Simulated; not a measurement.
**Optical response of Ba2BiSb2**

Aim: the dielectric function of Ba2BiSb2, and the optical constants that follow from it.

Program: an electronic-structure code. Level of theory: DFT, PBE, plane-wave PAW, default files, scalar-relativistic, independent-particle optical response without local fields. Results are calculated unless marked as measured.

## Step 1: Set-up

The structure is orthorhombic, space group Immm (No. 71). Conventional cell: a = 4.803 Å, b = 7.688 Å, c = 9.900 Å, α = 90.00°, β = 90.00°, γ = 90.00°. Nearest to Bi lie 4 Sb at 3.32 Å and 4 Ba at 3.67 Å. Ba has 6 Sb at 3.59 to 3.60 Å and 2 Bi at 3.67 Å nearest. Nearest to Sb lie 1 Sb at 3.10 Å and 2 Bi at 3.32 Å and 6 Ba at 3.59 to 3.60 Å. Farther neighbours are not listed.

## Step 2: Ground state and bands

First the ground state: is it a metal or has it a gap?

This step: DFT, PBE, plane-wave PAW, default files, scalar-relativistic, ground state.

The input, input.yaml:

```yaml
crystal:
  lattice:
    - [-2.4013, 3.8439, 4.95]
    - [2.4013, -3.8439, 4.95]
    - [2.4013, 3.8439, -4.95]
  atoms:
    - { symbol: Bi, position: [0.0, 0.0, 0.0] }
    - { symbol: Ba, position: [0.27979, 0.77979, 0.5] }
    - { symbol: Ba, position: [0.72021, 0.22021, 0.5] }
    - { symbol: Sb, position: [0.2984, 0.5, 0.7984] }
    - { symbol: Sb, position: [0.7016, 0.5, 0.2016] }
kpoints:
  mp_grid: { grid: [6, 6, 6] }
  band_path:
    path:
      - [[0.0, 0.0, 0.0], [-0.3088332, 0.3088332, 0.3088332], [-0.20958891, 0.20958891, 0.40807749], [0.0, 0.0, 0.5], [0.25, 0.25, 0.25], [0.0, 0.5, 0.0], [0.3088332, 0.6911668, -0.3088332], [0.5, 0.5, -0.5], [0.0, 0.0, 0.0], [0.40075571, -0.40075571, 0.40075571], [0.5, 0.0, 0.0], [0.25, 0.25, 0.25]]
      - [[0.20958891, -0.20958891, 0.59192251], [0.40075571, -0.40075571, 0.40075571]]
      - [[0.59924429, 0.40075571, -0.40075571], [0.5, 0.5, -0.5]]
    npoints: 4
scf:
  occupations: { method: fermi_dirac, width: 0.05 }
  n_extra_bands: 9
hamiltonian:
  xc: pbe
  pseudopotentials: { kind: paw }
output:
  forces: true
  stress: true
  populations: true
  write_bands: true
  write_density: true
  write_potential: true
  elf: true
  volumetric_format: npy
```

Started as:

```bash
dft run input.yaml --threads 4 --pin off --max-ram 8192MiB --backend cpu --events-out ev --progress --plain --runs-dir out
```

Numbers of over 12 decimals in the logs are rounded to 6 here.

What it wrote:

```text
scf.n_extra_bands = 9 over 33 filled bands (N_el = 65.0): the run solves 42 bands
Engine: dft, aarch64-unknown-linux-gnu
Pseudopotentials: kind: paw
Pseudopotential: Bi, paw, valence charge 15, recommended cutoff 420 eV (normal), Bi.paw
Pseudopotential: Ba, paw, valence charge 10, recommended cutoff 420 eV (normal), Ba.paw
Pseudopotential: Sb, paw, valence charge 15, recommended cutoff 420 eV (normal), Sb.paw
Functional definition: PBE
  parameter kappa = 0.804
  parameter beta = 0.066725
  exchange = pbe_x(kappa = kappa, mu = beta*pi^2/3)
  correlation = pbe_c(beta = beta)
Crystal: 5 atoms, lattice volume = 182.761 Å³
Basis set: ecut = 420 eV, 3545 PW (Γ), exchange–correlation on 90×90×90 points (8 copies of the dense FFT grid, shifted against one another)
Bands: 42, of which v1, the nominal top of the filled ones, is band 33 counted from 1 (32 counted from 0)
Symmetry: 8 space group operations
Space group: Immm (ITA 71), of the structure as read, at distance tolerance 5.7e-5 Å
k-points: 46 of 216
Non-local potential: Bi, projectors of the file, l = 0: 2, l = 1: 2, l = 2: 2, l = 3: 2
Non-local potential: Ba, projectors of the file, l = 0: 3, l = 1: 2, l = 2: 2, l = 3: 2
Non-local potential: Sb, projectors of the file, l = 0: 2, l = 1: 2, l = 2: 2, l = 3: 2
PAW form: soft (Blöchl's): semilocal exchange-correlation on the pseudo side does not see the compensation charge
PAW one-centre angular grid: Bi, 590 points (default); XC on 64 Gauss nodes
PAW one-centre angular grid: Ba, 194 points (default); XC on 64 Gauss nodes
PAW one-centre angular grid: Sb, 590 points (default); XC on 64 Gauss nodes
Initial density: superposition of atomic densities (neutral atoms: chi_scale 0, normalization atom), corrected by the library's trained network
Initial wavefunctions: pseudopotential atomic-orbital guess
Functional: x = pbe(κ = 0.804, μ = 0.219515), c = pbe(β = 0.066725)
SCF iter   1: F=—  HF=-37268.878035 eV  |F-HF|=—  |Δ(HF+E_count)|=         —  Δρ=1.60e-3  dr2=5.91e-3  ethr=1.77e-3  ⟨swp⟩=9.7  Hψ=10026  notcnv=0  defer=13
preconditioner: auto → Kerker (q_TF=auto, 2.296 Å⁻¹)  [metal: Δε(μ)=0.064 eV  Ē_g=10.424 eV  σ=0.050 eV  W_gap=0.29  n_scr=40 (ndim 8)  ℏωp=15.3 eV  f_vac=0.000  D(μ)=2.20/eV (n_scr^D=10)]
SCF iter   2: F=—  HF=-37268.877533 eV  |F-HF|=—  |Δ(HF+E_count)|=   5.02e-4  Δρ=1.08e-3  dr2=3.01e-3  ethr=9.09e-6  ⟨swp⟩=2.0  Hψ=3696  notcnv=0  defer=35
SCF iter   3: F=—  HF=-37268.877749 eV  |F-HF|=—  |Δ(HF+E_count)|=   2.16e-4  Δρ=4.38e-4  dr2=5.34e-4  ethr=4.64e-6  ⟨swp⟩=2.0  Hψ=3346  notcnv=0  defer=35
SCF iter   4: F=—  HF=-37268.877740 eV  |F-HF|=—  |Δ(HF+E_count)|=   9.58e-6  Δρ=1.95e-4  dr2=8.80e-5  ethr=8.22e-7  ⟨swp⟩=2.0  Hψ=2211  notcnv=0  defer=35
SCF iter   5: F=—  HF=-37268.877687 eV  |F-HF|=—  |Δ(HF+E_count)|=   5.25e-5  Δρ=4.94e-5  dr2=9.94e-6  ethr=1.35e-7  ⟨swp⟩=2.2  Hψ=3010  notcnv=0  defer=35
SCF iter   6: F=—  HF=-37268.877688 eV  |F-HF|=—  |Δ(HF+E_count)|=   7.53e-7  Δρ=1.82e-5  dr2=9.31e-7  ethr=1.53e-8  ⟨swp⟩=2.3  Hψ=3150  notcnv=0  defer=35
SCF iter   7: F=—  HF=-37268.877688 eV  |F-HF|=—  |Δ(HF+E_count)|=   3.95e-8  Δρ=5.47e-6  dr2=1.20e-7  ethr=1.43e-9  ⟨swp⟩=2.0  Hψ=3316  notcnv=0  defer=35
SCF iter   8: F=-37268.877688 eV  HF=-37268.877688 eV  |F-HF|=4.15e-10  |Δ(HF+E_count)|=   1.24e-8  Δρ=1.57e-6  dr2=8.75e-9  ethr=1.54e-10  ⟨swp⟩=14.8  Hψ=15255  notcnv=0
SCF 1 converged in 8 iterations: F = -37268.877688 eV  dr2 = 8.75e-9
  greatest PAW one-centre occupation: 0.996 electrons in one spin orbital (limit 2), on the Sb atom at site 4 (counted from 0), in its partial waves of l = 2
NSCF: frozen V_eff on 55 k-points
SCF converged after 8 iterations
Free energy (F): -37268.877688 eV
Harris-Foulkes:  -37268.877688 eV  (|F-HF|=4.15e-10)
Internal energy: -37268.859372 eV  (E = F + TS)
E sigma→0 (E₀):  -37268.868530 eV
Entropy (-TS):   -0.018315 eV (-3.663 meV/atom)
Fermi energy:    9.163936 eV
--- Per-component energies (eV) ---
  E_band       = -544.895216
  E_kinetic    = 1055.598919
  E_local      = -5805.604866  (includes V_loc(G=0)·N_el)
  E_nonlocal   = 1398.214945
  E_hartree    = 2383.009683
  E_xc         = -765.718519
  E_vxc        = -610.057445  (∫ρ·V_xc dr)
  E_paw        = -30266.895083  (= ΣΔE_a)
  E_vpaw       = -1349.065897  (= ΣTr[D̂ρ^β])
  E_aug_tail   = -0.000440  (compensation charges beyond the density's cutoff)
  E_ewald      = -5267.464011
  E_smearing   = -0.018315  (= −TS)
  E_closure    = 0.000000  (closes the sum)
  Σ components = -37268.877688   (vs F -37268.877688, Δ=0.00e0)
--- Forces (eV/Å), atoms counted from 1 ---
  atom   1  Bi     0.00000000     0.00000000     0.00000000
  atom   2  Ba     0.00000000     0.00000000     0.02837479
  atom   3  Ba     0.00000000     0.00000000    -0.02837479
  atom   4  Sb     0.00000000    -0.02933792     0.00000000
  atom   5  Sb     0.00000000     0.02933792     0.00000000
  max |Σ_I F_I| component: 6.94e-18 eV/Å
--- Stress (GPa, compression-positive) ---
        0.823413       0.000000       0.000000
        0.000000       0.268611       0.000000
        0.000000       0.000000       1.739473
  P = ⅓ Tr σ = 0.9438 GPa (9.438 kbar)
--- Band table (eV; the first three rows and the last of 46) ---
  k-point 0: bands = [... 29 lower, 7.6579, 8.4138, 8.4151, 8.5119, 9.5280, 10.3060, 11.6372, 11.6530, ... 5 higher]
  k-point 1: bands = [... 29 lower, 7.6003, 7.8266, 8.3877, 9.0763, 9.9972, 10.5517, 11.5639, 11.9765, ... 5 higher]
  k-point 2: bands = [... 29 lower, 7.5604, 7.8930, 8.1382, 8.2431, 10.7006, 10.9859, 11.9762, 12.0979, ... 5 higher]
  k-point 45: bands = [... 29 lower, 7.9861, 8.7412, 9.0055, 9.1503, 9.4388, 10.2537, 10.3938, 11.2365, ... 5 higher]
--- Löwdin populations: 5 sites ---
  site symbol       q [e]
     0     Bi     15.5612
     1     Ba      8.4031
     2     Ba      8.4031
     3     Sb     15.9070
     4     Sb     15.9070
  spilling = 0.012596 (of n_electrons = 65.000000)
```

Run time: 12 s. Hardware: 4 threads of Arm Neoverse V1, shared host; peak memory 0.74 GiB.

Numbers from this step:

```
free energy         : -37268.8777 eV
Fermi energy        : 9.164 eV
electrons           : 65
symmetry operations : 8
pressure            : 0.9438 GPa
volume              : 182.8 Å³
gap on the path     : 0 eV
```

There are states at the Fermi level within the smearing, so the occupations stay smeared and the carriers get a Drude term. The cell is left with a pressure of 0.9 GPa and forces up to 0.03 eV/Å, as it stands unrelaxed at this level.

Electronic bands along the path, in eV, zero at the Fermi level; # counts the bands kept:

```
     point     #6     #7     #8     #9    #10   #11   #12   #13
         Γ  -1.78  -1.51  -0.75  -0.75  -0.65  0.36  1.14  2.47
   halfway  -1.78  -1.62  -1.34  -1.04   0.63  1.40  1.68  2.71
         X  -2.28  -1.60  -1.24  -1.13   1.05  1.63  2.04  2.17
   halfway  -2.26  -1.54  -1.31  -1.07   0.66  1.69  2.02  2.21
         L  -2.20  -1.41  -1.41  -1.01   0.09  1.43  1.99  2.43
   halfway  -1.81  -1.56  -1.47  -1.14  -0.63  1.04  2.19  2.79
         T  -2.15  -1.65  -1.47  -1.34  -0.76  0.89  2.39  2.51
   halfway  -2.12  -1.67  -1.34  -1.32  -0.73  0.73  1.61  3.13
         W  -2.10  -1.69  -1.34  -1.16  -0.71  0.60  1.20  3.25
   halfway  -1.64  -1.58  -1.44  -1.01  -0.43  1.44  1.62  2.83
         R  -2.16  -1.49  -1.38  -1.24   1.16  1.66  2.22  2.55
   halfway  -2.14  -1.54  -1.34  -1.24   1.19  1.61  2.05  2.38
        X1  -2.28  -1.60  -1.24  -1.13   1.05  1.63  2.04  2.17
   halfway  -1.80  -1.32  -1.20  -0.33   0.42  0.54  1.58  1.90
         Z  -2.12  -1.18  -0.42  -0.16  -0.01  0.28  1.09  1.23
   halfway  -2.15  -0.98  -0.97  -0.53  -0.51  0.43  1.23  1.70
         Γ  -1.78  -1.51  -0.75  -0.75  -0.65  0.36  1.14  2.47
   halfway  -2.37  -1.50  -1.20  -0.24   0.20  0.74  1.40  1.64
         Y  -2.08  -1.26  -0.87  -0.43   0.32  0.82  1.13  1.48
   halfway  -2.11  -1.50  -1.25  -0.23   0.18  0.99  1.33  1.75
         S  -2.16  -2.07  -1.38  -0.15   0.32  0.91  1.53  1.82
   halfway  -2.41  -1.76  -1.47  -0.65  -0.03  1.28  1.74  2.05
         W  -2.10  -1.69  -1.34  -1.16  -0.71  0.60  1.20  3.25
jump to L1  -2.20  -1.41  -1.41  -1.01   0.09  1.43  1.99  2.43
   halfway  -2.20  -1.30  -1.15  -0.28  -0.13  1.03  1.78  1.91
         Y  -2.08  -1.26  -0.87  -0.43   0.32  0.82  1.13  1.48
```

Valence density in the bc plane of the conventional cell at fractional x = 0.000, with atoms of Bi and Ba and Sb within 0.2 Å of it. It is the smooth field of the valence electrons, not physical close to the nuclei.

Ten steps, logarithmic in the rise over the least value, from '_' (0 e/Å³) to '@' (18 e/Å³), each cell a mean:
```
##**==..__________________________..--++##
++==::..____________________________::==++
::::..__________..::--::::..________....::
....__________..--======--::____________..
______________::====----==--..____________
______________::====::--==--..____________
______________..--========::______________
______________....------::..______________
____..........____......____..........____
__..::::--::::..____________..::----::....
..::--**##**--..__________..::==####==::..
..::++%%@@%%==::..________..--**@@@@**--..
..::==##@@##==::..________..--**%%%%**--..
....--==++==::..__________..::--++++--::..
__....::::::....____________..::::::....__
______......____....::....____......______
______________..::--====--..______________
______________::--========::..____________
______________::====::--==--..____________
______________::--==--====--..____________
....__________..::--====--..__________....
----....________....::::..__________..::--
**++--..__________________________..::==**
%%##==::__________________________..--**##
```

ELF in the bc plane of the conventional cell at fractional x = 0.000, with atoms of Bi and Ba and Sb within 0.2 Å of it. It is the smooth field of the valence electrons, not physical close to the nuclei.

Ten even steps from '_' (0.00) to '@' (0.85), each cell a mean:
```
..::====::....______________....::--====..
====++==::..____..::::::..____..::--==++==
******==::____..++%%@@%%**::____..--++****
%%##**==..__..==@@@@%%@@@@##::__..::++####
++++--::____::##@@**..--@@@@==____..::==++
..........__::##@@++__::%%@@==____........
__..::----::..++@@@@##%%@@##::..----::..__
..::++##%%**::::++%%@@%%**--::==##%%**--..
::==##%%%%%%**--..::--::..::==##%%%%%%**--
==++**++++++**++::..____..==**++++++++**==
====--::..::==++==::....--++==--....--==++
++==::______--====::....--==--..____..--==
====--____..--====::....--====::____::--==
==++==--::--==++--..__..::++++==::::==++==
--++##********==::....__..--**##****##**==
::==##%%%%%%++::::==++++--..--##%%%%##++::
__..--****==::--##@@@@@@%%++..::++**++::..
__....::::....**@@##==**@@%%--__..::....__
--::::..____::##@@==__..%%@@==____....::--
##**++::..__..**@@%%==++@@%%--____::==**##
####**==::____--##@@@@@@@@++..__..--++####
++++++==::..____::++****==..____..--++++++
::======::....______....______..::--====--
::::====::......____________....::--==--..
```

(Continued in part 2 of 2.)

[Logs are printed without paths, hosts, clocks, repeated set-up lines and the standing remarks that a program may print on its own settings, such as how far it seeks lower states.]

[Hosts, paths, dates, database ids (printed as entryN), source tags and the programs' standing remarks are cut or masked in the printed files.]
